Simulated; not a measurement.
# Phonon-limited resistivity of PrSi2Rh2 (I4/mmm), part 2 of 3

Wanted: the electron–phonon coupling λ, α²F(ω) and the phonon-limited resistivity of PrSi2Rh2 (I4/mmm), on meshes from cheap to dear.

DFT PBEsol, scalar-relativistic, plane waves, PAW, the trivalent lanthanide norm-conserving with 4f in the core; PAW set nc+soft_1.

So far. Step 2 (Relaxing cell and atoms): The largest force is now 2.5e-4 eV/Å and the largest stress component 0.0022 GPa. Step 3 (Relaxing tightly for phonons): The largest force is now 5.6e-4 eV/Å and the largest stress component 0.0033 GPa, small enough for phonons. The relaxed cell has a = 4.068, c = 10.139 Å (conventional setting).

## 4. Electron–phonon run: q 2×2×2, k 6×6×6, scattering 8×8×8

The cheapest meshes give a first estimate and the cost of a run.

File input.yaml:

```yaml
crystal:
  lattice:
    - [-2.0339792009, 2.0339792009, 5.0697428085]
    - [2.0339792009, -2.0339792009, 5.0697428085]
    - [2.0339792009, 2.0339792009, -5.0697428085]
  atoms:
    - { symbol: Pr, position: [0.0, 0.0, 0.0] }
    - { symbol: Si, position: [0.6255505362, 0.6255505362, 0.0] }
    - { symbol: Si, position: [0.3744494638, 0.3744494638, 0.0] }
    - { symbol: Rh, position: [0.75, 0.25, 0.5] }
    - { symbol: Rh, position: [0.25, 0.75, 0.5] }
kpoints:
  mp_grid: { grid: [6, 6, 6] }
hamiltonian:
  xc: pbesol
  pseudopotentials:
    kind: paw
    paw:
      Pr: "pseudopotentials/pbe/nc/lanthanide_3plus/Pr.nc.paw"
      folder: soft_1
    xc_functional: pbe
scf:
  occupations: { method: methfessel_paxton, width: 0.2 }
output:
  eigenvalues: true
phonons:
  method: dfpt
  qmesh: [2, 2, 2]
  temperatures: { t_max: 1000, t_step: 50 }
  qpath:
    path:
      - [[0.0, 0.0, 0.0], [0.0, 0.0, 0.5], [0.25, 0.25, 0.25], [0.0, 0.5, 0.0], [0.0, 0.0, 0.0], [0.5, 0.5, -0.5], [0.2902403, 0.7097597, -0.2902403]]
      - [[-0.2902403, 0.2902403, 0.2902403], [0.0, 0.0, 0.0]]
      - [[0.0, 0.0, 0.5], [-0.08048059, 0.08048059, 0.5]]
      - [[0.5, 0.5, -0.08048059], [0.5, 0.5, -0.5]]
    npoints: 10
  electrical_resistivity:
    mesh: [8, 8, 8]
    temperatures: [20.0, 50.0, 80.0, 100.0, 150.0, 200.0, 273.0, 300.0, 400.0, 500.0, 600.0, 800.0]
  superconductivity: { mesh: [8, 8, 8], eliashberg_equations: false }
  electron_occupations: "off"
```

On the command line:

```bash
$ dft run input.yaml --threads 8 --pin off --max-ram 20480MiB --backend cpu --events-out ev --progress --plain --runs-dir out
```

Numbers of over 12 decimals in the logs are rounded to 6 here.

Output:

```text
[...]
Crystal: 5 atoms, lattice volume = 83.896 Å³
Basis set: ecut = 653.07327 eV, 3137 PW (Γ), exchange–correlation on 100×100×100 points (8 copies of the dense FFT grid, shifted against one another)
Bands: 32, of which v1, the nominal top of the filled ones, is band 27 counted from 1 (26 counted from 0)
Symmetry: 16 space group operations
k-points: 30 of 216
[...]
SCF iter   1: F=—  HF=-14936.764808 eV  |F-HF|=—  |Δ(HF+E_count)|=         —  Δρ=2.14e-1  dr2=7.71e1  ethr=3.10e-3  ⟨swp⟩=5.7  Hψ=3780  notcnv=0
[...]
SCF iter  12: F=-14926.862814 eV  HF=-14926.862814 eV  |F-HF|=1.82e-12  |Δ(HF+E_count)|=  1.46e-11  S|Δr|=    0.00e0  Δρ=7.31e-8  dr2=5.43e-12  ethr=1.00e-12  ⟨swp⟩=7.3  Hψ=4747  notcnv=0
SCF 1 converged in 12 iterations: F = -14926.862814 eV  dr2 = 5.43e-12
[...]
phonons: the bands overlap, so this run is a metal and interpolates without the dipole-dipole term. If the crystal is really an insulator or semiconductor, its LO-TO splitting is missing
NSCF: frozen V_eff on 30 k-points
[...]
DFPT response loops at q = (0, 0, 0) (fractional): preconditioner auto → Kerker (q_TF=auto, 2.527 Å⁻¹) (partly filled bands, converged f_vac=0.000); β = 1.00, the filter's whole step (`scf.mixing.beta` (0.50) is not read by the response loops under this deck's `scf.mixing.preconditioner`; to damp them name `kerker` or `kerker_dos`, under which they read `scf.mixing.beta`, and type it under 1.00, their step now; both keys bind the ground state too); Broyden in place of MSR1
[...]
SCF iter   1: F=—  HF=-14936.764808 eV  |F-HF|=—  |Δ(HF+E_count)|=         —  Δρ=2.14e-1  dr2=7.71e1  ethr=3.10e-3  ⟨swp⟩=5.7  Hψ=3780  notcnv=0
[...]
SCF iter  12: F=-14926.862814 eV  HF=-14926.862814 eV  |F-HF|=5.46e-12  |Δ(HF+E_count)|=  1.46e-11  S|Δr|=    0.00e0  Δρ=7.42e-8  dr2=5.67e-12  ethr=1.00e-12  ⟨swp⟩=2.0  Hψ=2398  notcnv=0
SCF 2 converged in 12 iterations: F = -14926.862814 eV  dr2 = 5.67e-12
[...]
SCF converged after 12 iterations
Stability not checked: this state was not tested for a lower state beside it, because cold or Methfessel-Paxton smearing, or corrected tetrahedra, fill the levels in a way that the test cannot read (fill_not_monotonic; see scf.lower_state_search)
Free energy (F): -14926.862814 eV
[...]
Internal energy: -14926.860502 eV  (E = F + TS)
E sigma→0 (E₀):  -14926.862236 eV
Entropy (-TS):   -0.002313 eV (-0.463 meV/atom)
Fermi energy:    15.433954 eV
Step filling:    the computed levels leave a gap of 0.0001 eV = 0.0 smearing widths at the electron count; against every level under it full and every level over it empty, smearing changes F+E_penalty+E_count by -1.684 meV and its σ→0 estimate by -1.105 meV
[...]
--- Band table (eV; the first three rows and the last of 30) ---
  k-point 0: bands = [... 23 lower, 14.1569, 14.4349, 14.4349, 14.6896, 15.4230, 17.9700, 17.9700, 18.3724, ... 1 higher]
  k-point 1: bands = [... 23 lower, 13.6097, 13.7069, 14.7279, 14.7720, 15.8472, 15.9316, 18.8655, 19.3722, ... 1 higher]
  k-point 2: bands = [... 23 lower, 13.5626, 13.5843, 14.2211, 14.8498, 15.9548, 16.1408, 19.5129, 19.5310, ... 1 higher]
  k-point 29: bands = [... 23 lower, 15.3635, 15.3635, 15.4088, 15.4229, 16.6828, 17.9866, 19.0633, 19.0633, ... 1 higher]
--- Phonons (Γ-DFPT): 6 representative perturbations + reference (Σ response iterations 26) ---
  ASR residual: 9.311e-5 → 0.000e0 eV/Å²; symmetrization residual: 1.936e-6 eV/Å²
  ASR residual per site (eV/Å²): 1.02e-5 8.83e-6 8.83e-6 9.31e-5 9.31e-5
  Γ frequencies (cm⁻¹): 0.00 0.00 0.00 129.96 129.96 153.97 161.45 208.10 208.10 315.59 339.76 339.76 350.98 350.98 386.02
--- Phonons (arbitrary-q DFPT): 4 irreducible q on the 2×2×2 mesh ---
  q = [0.0000, 0.0000, 0.0000] (star 1, of the zone-centre solve; hermiticity 2.54e-7, symmetrization 2.22e-13): -0.00 0.00 0.00 129.96 129.96 153.97 161.45 208.10 208.10 315.59 339.76 339.76 350.98 350.98 386.02
  q = [0.0000, 0.0000, -0.5000] (star 2, 6 solved perturbations in 342 linear systems a pass and spin channel, the states on 68 of 216 k-point pairs; hermiticity 1.80e-7, symmetrization 1.46e-13): 108.13 108.74 114.73 129.87 140.10 165.49 165.71 171.37 197.28 319.48 334.00 341.65 344.50 374.33 377.67
  q = [0.0000, -0.5000, 0.0000] (star 4, 9 solved perturbations on 68 of 216 k-point pairs; hermiticity 2.32e-7, symmetrization 4.40e-14): 114.62 121.44 121.64 126.21 154.81 155.65 167.63 188.19 193.54 311.30 338.12 341.65 344.52 346.62 362.53
[...]
sum rule: each row above includes the acoustic sum rule's correction from the zone centre's row sums; it moved no ω² by more than (0.50 cm⁻¹)²
  mesh force constants: q→R imaginary residual 9.06e-18; ASR residual 9.311e-5 → 0.000e0 eV/Å²; symmetrization residual 1.421e-14 eV/Å²
  interpolated dispersion: 94 rows × 15 modes
  density of states and harmonic sums: on the 16×16×22 q-mesh, interpolated from the force constants of a 2×2×2 supercell (no non-analytic term)
  largest difference from the sums on the solved wave vectors: F 8.22e-2 eV, S 1.14e-4 and C_V 3.23e-5 eV/K
  zero-point energy: 0.207703 eV/cell   skipped modes (ω ≤ 0): 3   left out of the sums: 3.55e-5 of the cell's modes: C_V's classical limit lies that fraction below 3 k_B per atom; for a crystal, a wire or a layer, F and S can be off by more, and a phonons.interpolated_qmesh denser along its periods is the remedy for the sampling
--- Electrical resistivity: potentials and phonons of a 2×2×2 supercell ---
  scattering by harmonic phonons alone, with no dipole-dipole term; scattering by other electrons, impurities, surfaces and spin disorder is left out, and so is spin–orbit coupling
  the resistivity is that of a variational response, whose dependence on the energy is improved iteratively
  at the Fermi level of each mesh (of a tensor a third of its trace):
           mesh   spin    states/(eV spin)  plasma energy (eV)         λ      λ_tr    ħω_log (meV)
          8×8×8                     1.3072              4.3051    0.3411    0.3540          22.745
          4×4×4                    15.5880              4.5928    4.6705    1.3623          39.775
  resistivity on the deck's mesh, µΩ·cm:
     T (K)       trace/3  mesh converged            xx            yy            zz    lowest order   relaxation time
     20.00     1.0109e-2              no     1.2814e-2     1.2814e-2     4.6996e-3       2.0738e-2         1.2339e-2
     50.00     8.5050e-1              no      1.0622e0      1.0622e0     4.2707e-1        1.1408e0         8.4096e-1
     80.00      3.1292e0              no      3.9081e0      3.9081e0      1.5716e0        3.5681e0          3.0085e0
    100.00      5.0001e0              no      6.2446e0      6.2446e0      2.5112e0        5.4895e0          4.7982e0
    150.00      1.0084e1              no      1.2586e1      1.2586e1      5.0811e0        1.0643e1          9.7185e0
    200.00      1.5158e1              no      1.8903e1      1.8903e1      7.6659e0        1.5780e1          1.4667e1
    273.00      2.2082e1              no      2.7516e1      2.7516e1      1.1216e1        2.2890e1          2.1437e1
    300.00      2.4512e1              no      3.0536e1      3.0536e1      1.2462e1        2.5399e1          2.3811e1
    400.00      3.2930e1              no      4.1001e1      4.1001e1      1.6787e1        3.4227e1          3.2044e1
    500.00      4.0776e1              no      5.0757e1      5.0757e1      2.0814e1        4.2512e1          3.9721e1
    600.00      4.8277e1              no      6.0087e1      6.0087e1      2.4657e1        5.0440e1          4.7066e1
    800.00      6.2706e1              no      7.8035e1      7.8035e1      3.2048e1        6.5675e1          6.1204e1
  mean free path at 20 K (of a tensor a third of its trace): 23682 nm by what each carries, 17576 by the Fermi surface alone
  Hall coefficient in a weak field at 20 K (a third of the trace): 1.737e-10 m³/C (how far it moves between the two finest meshes is not known); by each state's relaxation time: 1.253e-10 m³/C; by a constant relaxation time: 4.428e-10 m³/C
[...]
the resistivity times a path that all electrons share, by the Fermi surface of the deck's mesh alone (a third of the trace): 1.630e-15 Ω·m²
  not converged in the mesh (λ; λ_tr; the resistivity at 20 K by 10.31 %; the resistivity at 50 K by 47.83 %; the resistivity at 80 K by 54.94 %; the resistivity at 100 K by 56.52 %; the resistivity at 150 K by 52.38 %; the resistivity at 200 K by 45.51 %; the resistivity at 273 K by 37.35 %; the resistivity at 300 K by 36.77 %; the resistivity at 400 K by 31.02 %; the resistivity at 500 K by 29.16 %; the resistivity [...]
  vibrations of 8 cells: unjudged by the run; compare a larger repeat
  the changes of the potential over all sites missed a rigid shift's by 0.00 % (the site terms' by 0.03 %)
  between the force constants' wavevectors the phonons are obtained by Fourier interpolation alone: phonons.electron_occupations is off
--- Superconductivity: potentials and phonons of a 2×2×2 supercell ---
  pairing by harmonic phonons, in the closed forms alone; spin fluctuations are left out, and so is spin–orbit coupling
           mesh         λ    ħω_log (meV)  μ* declared at (meV)
          8×8×8    0.3411          22.745               28.295
          4×4×4    4.6705          39.775               43.083
  λ by the species' shares of the modes' patterns: Pr 0.0875, Si 0.1208, Rh 0.1328
  transition temperature on the deck's mesh (K), isotropic and anisotropic, restricted to the Fermi surface (FSR) and over the full bandwidth (FBW), and the last with the density of states resolved in a narrower window:
        μ*   McMillan   Allen–Dynes      iso. FSR      iso. FBW    aniso. FSR    aniso. FBW  narrow window
      0.08      0.727         0.737             -             -             -             -              -
      0.10      0.388         0.393             -             -             -             -              -
      0.12      0.177         0.179             -             -             -             -              -
      0.13      0.111         0.112             -             -             -             -              -
      0.14      0.065         0.065             -             -             -             -              -
      0.16      0.017         0.017             -             -             -             -              -
      0.20      0.000         0.000             -             -             -             -              -
  not judged without the Eliashberg equations: between neighbouring meshes, the two finest first, λ moves by 1269.21 %
  vibrations of 8 cells: unjudged by the run; compare a larger repeat
[...]
```

It took 3.2 min on 8 threads of Arm Neoverse V2, shared host; peak memory 1.5 GiB.

This step gave:

```yaml
zero_point_energy: 0.2077 eV/cell
share_of_imaginary_modes_in_the_plain_interpolation_between_solved_wavevectors: 0
highest_frequency_solved_or_plainly_interpolated: 386.0 cm⁻¹
debye_temperature_second_moment: 456 K
resistivity_at_300_k: 24.51 μΩ cm, mean of the axes
coupling_constant_lambda: 0.3411
density_of_states_at_the_fermi_level: 1.307 states/eV a spin and cell
log_mean_phonon_energy_omega_log: 22.74 meV
transport_coupling_constant_lambda_tr: 0.3567, 0.3567, 0.3488 (xx, yy, zz)
drude_plasma_energy: 3.572, 3.572, 5.485 eV (xx, yy, zz)
resistivity_times_mean_free_path: 19.03, 19.03, 10.82 × 10⁻¹⁶ Ω m² (xx, yy, zz)
second_moment_phonon_energy_omega: 28.30 meV
```

Resistivity, by row:

```tsv
T (K)	ρ_xx (μΩ cm)	ρ_yy	ρ_zz	ρ by Ziman's lowest order, mean	ρ by relaxation times, mean	within 2 % of the coarser mesh
20	0.01281	0.01281	0.0047	0.02074	0.01234	no
50	1.062	1.062	0.4271	1.141	0.841	no
80	3.908	3.908	1.572	3.568	3.009	no
100	6.245	6.245	2.511	5.49	4.798	no
150	12.59	12.59	5.081	10.64	9.719	no
200	18.9	18.9	7.666	15.78	14.67	no
273	27.52	27.52	11.22	22.89	21.44	no
300	30.54	30.54	12.46	25.4	23.81	no
400	41	41	16.79	34.23	32.04	no
500	50.76	50.76	20.81	42.51	39.72	no
600	60.09	60.09	24.66	50.44	47.07	no
800	78.04	78.04	32.05	65.68	61.2	no
```

By its own test the run is not converged in the mesh. λ = 0.341 and 24.5 μΩ cm at 300 K. The run's own test puts 37 % between its two finest meshes on the component of the resistivity at 300 K that moves most, so it is not converged. By the run's own test λ moves by 1269 % between its two finest scattering meshes.

## 5. Resistivity: q 2×2×2, k 8×8×8, scattering 12×12×12

The next rung changes the k mesh of the density and its response; the scattering mesh, which samples the Fermi surface; the phonon self-energy between the q points, now taken in.

Edit input.yaml of step 4 so:

```diff
@@ -12,3 +12,3 @@
 kpoints:
-  mp_grid: { grid: [6, 6, 6] }
+  mp_grid: { grid: [8, 8, 8] }
 hamiltonian:
@@ -37,5 +37,4 @@
   electrical_resistivity:
-    mesh: [8, 8, 8]
+    mesh: [12, 12, 12]
     temperatures: [20.0, 50.0, 80.0, 100.0, 150.0, 200.0, 273.0, 300.0, 400.0, 500.0, 600.0, 800.0]
-  superconductivity: { mesh: [8, 8, 8], eliashberg_equations: false }
-  electron_occupations: "off"
+  superconductivity: { mesh: [12, 12, 12] }
```

Output:

```text
[...]
Crystal: 5 atoms, lattice volume = 83.896 Å³
Basis set: ecut = 653.07327 eV, 3137 PW (Γ), exchange–correlation on 100×100×100 points (8 copies of the dense FFT grid, shifted against one another)
Bands: 32, of which v1, the nominal top of the filled ones, is band 27 counted from 1 (26 counted from 0)
Symmetry: 16 space group operations
k-points: 59 of 512
[...]
gaps at the Fermi level over the full bandwidth under μ* = 0.1, 0.068 K: -0.006 to 0.071 meV
  not converged in the mesh (λ, the transition temperature): between neighbouring meshes, the two finest first, λ moves by 12.91 % and 4.60 % and the anisotropic transition temperature over the full bandwidth at μ* = 0.13 by (not known) and 8618.85 %; converged means that the two finest part by at most 2.00 % and 5.00 %
  vibrations of 8 cells: unjudged by the run; compare a larger repeat
[...]
[key lines of the parts left out:]
SCF converged after 12 iterations
Free energy (F): -14926.845417 eV
Fermi energy:    15.455905 eV
```

The job ended after 14 min (8 threads; peak memory 6.5 GiB; 1.8 h of CPU time).

Numbers from this step:

* zero point energy: 0.2061 eV/cell
* highest frequency, solved or plainly interpolated: 387.4 cm⁻¹
* Debye temperature (second moment): 452 K
* resistivity at 300 K: 23.47 μΩ cm, mean of the axes
* coupling constant λ: 0.3249
* density of states at the Fermi level: 1.244 states/eV a spin and cell
* log mean phonon energy ħω_log: 21.94 meV
* transport coupling constant λ_tr: 0.3386, 0.3386, 0.332 (xx, yy, zz)
* Drude plasma energy: 3.592, 3.592, 5.456 eV (xx, yy, zz)
* resistivity times mean free path: 18.85, 18.85, 10.87 × 10⁻¹⁶ Ω m² (xx, yy, zz)
* second-moment phonon energy ħω₂: 27.74 meV

Resistivity, by row:

```tsv
T (K)	ρ_xx (μΩ cm)	ρ_yy	ρ_zz	ρ by Ziman's lowest order, mean	ρ by relaxation times, mean	within 2 % of the coarser mesh
20	0.01485	0.01485	0.005573	0.0243	0.01553	no
50	0.9686	0.9686	0.4296	1.095	0.7816	no
80	3.554	3.554	1.543	3.359	2.768	no
100	5.707	5.707	2.46	5.166	4.43	no
150	11.63	11.63	5.004	10.09	9.073	no
200	17.64	17.64	7.617	15.09	13.83	no
273	25.98	25.98	11.28	22.13	20.47	no
300	28.91	28.91	12.58	24.63	22.81	no
400	39.19	39.19	17.14	33.48	31.02	no
500	48.74	48.74	21.4	41.79	38.65	no
600	57.78	57.78	25.44	49.69	45.88	no
800	75.03	75.03	33.09	64.74	59.66	no
```

By its own test the run is not converged in the mesh. λ = 0.325 and 23.5 μΩ cm at 300 K, against 0.341 and 24.5 in the run with q 2×2×2, k 6×6×6, scattering 8×8×8 (-4.7 % and -4.2 %). The run's own test puts 25 % between its two finest meshes on the component of the resistivity at 300 K that moves most, more than that change. By the run's own test λ moves by 13 % between its two finest scattering meshes.

(Part 2 of 3 ends here.)

[Logs are printed without paths, hosts, clocks, repeated set-up lines and the standing remarks that a program may print on its own settings, such as how far it seeks lower states.]

[Hosts, paths, dates, database ids (printed as entryN), source tags and the programs' standing remarks are cut or masked in the printed files.]
